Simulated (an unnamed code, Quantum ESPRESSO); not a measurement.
# 1T-HfSSe, 1 layer: the gap along the path at a withheld member of a series

**Set-up.** Quantum ESPRESSO 7.5, PBE, PseudoDojo fully relativistic norm-conserving. Cell and atoms are relaxed without a field with a D3(BJ) correction and then held. Sawtooth field with dipole correction, 17 Å of vacuum in the starting cell, Fermi-Dirac smearing of 0.002 Ry; bands along a path at each field. Spin-orbit coupling with fully relativistic files. The series steps the field along the normal.

```tsv
field along the normal	gap along the path (eV)
0 V/Å	0.6241
0.1 V/Å	0.6292
0.2 V/Å	0.6340
0.3 V/Å	0.6393
```

To predict: What is the gap along the path at 0.4 V/Å?

**Fit.** The rows at 0.2 V/Å and 0.3 V/Å give a slope of (0.6393 − (0.6340))/(0.3 − (0.2)) = 0.053, so a straight line gives 0.6446 eV. A parabola through these and the row at 0.1 V/Å gives 0.6451 eV.

What the calculation gave: 0.6444 eV. The line misses by +0.0002 and the parabola by +0.0007 eV. The line does better here.

Caveats: Ions are held; semilocal gaps are too small; in strong fields empty levels can belong to the vacuum; one stacking. Members without a usable value, or on the other side of zero field or charge, are not listed.

Measured cost of this study's runs, whether or not they are used above (HfSeS, 3 atoms), all on 4 MPI ranks of Arm Neoverse V1, shared host:

| program | run | level | k-mesh | cutoff | runs | wall time |
| --- | --- | --- | --- | --- | --- | --- |
| Quantum ESPRESSO's pw.x | SCF | PBE, spin-orbit | 6×6×1 | 78 Ry | 7 | 3 to 3.8 min each |
| Quantum ESPRESSO's pp.x | post-processing | PBE | – | – | 7 | 1 to 1.1 s each |
| Quantum ESPRESSO's pw.x | bands at fixed density | PBE, spin-orbit | – | 78 Ry | 7 | 2.8 to 2.9 min each |

Each time is that of one step. Some steps read the files of earlier runs, which need not all be listed here.

[Logs are printed without paths, hosts, clocks, repeated set-up lines and the standing remarks that a program may print on its own settings, such as how far it seeks lower states.]
